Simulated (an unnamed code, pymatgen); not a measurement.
# Powder indexing, worked

Radiation: Ag Kα (mean) X-rays, λ = 0.560885 Å. One phase. Its formula is BaCd2GaPb.

The pattern is calculated, not measured: kinematic powder X-ray diffraction, neutral independent atoms without anomalous dispersion, Lorentz-polarisation factor of an unpolarised beam without monochromator (pymatgen; isotropic B of 0.83 Å² (Pb), 0.87 Å² (Ba), 0.67 Å² (Cd) and 1.07 Å² (Ga)). Listed are all lines between 0° and 20°.

2θ in degrees (relative intensity): 5.311 (7.4), 7.195 (17), 9.460 (12), 10.410 (56), 10.633 (3.8), 10.855 (100), 13.394 (63), 14.251 (32), 14.418 (2.9), 14.901 (33), 15.220 (5.7), 15.979 (3.8), 16.993 (29), 17.132 (3.9), 18.601 (5.4), 18.986 (22), 19.728 (1.2), 19.845 (2.4)

**Task.** Index the lines, give the cell and say what the absences tell of the space group.

A cell with tetragonal axes accounts for every line: 1/d² = (h² + k²)/a² + l²/c². Least squares over the listed lines gives 1/a² = 0.043232 and 1/c² = 0.006823 Å⁻².

```
2θ (°)  1/d² obs  hkl  1/d² calc
 5.311   0.02729  002    0.02729
 7.195   0.05006  101    0.05005
 9.460   0.08646  110    0.08646
10.410   0.10464  103    0.10464
10.633   0.10916  004    0.10917
10.855   0.11375  112    0.11376
13.394   0.17292  200    0.17293
14.251   0.19564  114    0.19563
14.418   0.20023  202    0.20022
14.901   0.21379  105    0.21380
15.220   0.22299  211    0.22298
15.979   0.24563  006    0.24562
16.993   0.27756  213    0.27757
17.132   0.28209  204    0.28209
18.601   0.33209  116    0.33209
18.986   0.34586  220    0.34586
19.728   0.37315  222    0.37315
19.845   0.37754  107    0.37755
```

Cell: a = 4.8095 Å, c = 12.1064 Å; volume 280.0 Å³.

All indices obey h+k+l=2n, so the lattice is body-centred (I). The space group sets no further condition on zones or rows. Absences alone leave I4, I-4, I4/m, I422, I4mm, I-4m2, I-42m and I4/mmm; intensities must choose among them.

In the model, 2 formula units of BaCd2GaPb fill the cell, 28.0 Å³ a site, density 7.58 g/cm³.

The structure behind the pattern is BaCd2GaPb in I4mm (no. 107):

| site | atom | x | y | z |
| --- | --- | --- | --- | --- |
| 2a | Pb | 0 | 0 | 0.3911 |
| 2a | Ba | 0 | 0 | 0.0021 |
| 4b | Cd | 1/2 | 0 | 0.2386 |
| 2a | Ga | 1/2 | 1/2 | 0.1230 |

A made-up structure: cell and coordinates come from a r2SCAN relaxation of a made-up starting structure.

Wall times of the underlying runs (BaCd2GaPb), all on 4 threads of Arm Neoverse V1, shared host:

| program | run | level | atoms | k-mesh | cutoff | wall time |
| --- | --- | --- | --- | --- | --- | --- |
| pymatgen | X-ray powder pattern | – | – | – | – | 1.5 s |
| unnamed code | cell relaxation | r2SCAN | 5 | 8×8×8 | 500 eV | 2 min |

[Logs are printed without paths, hosts, clocks, repeated set-up lines and the standing remarks that a program may print on its own settings, such as how far it seeks lower states.]

[A formula made up here can match a known compound.]
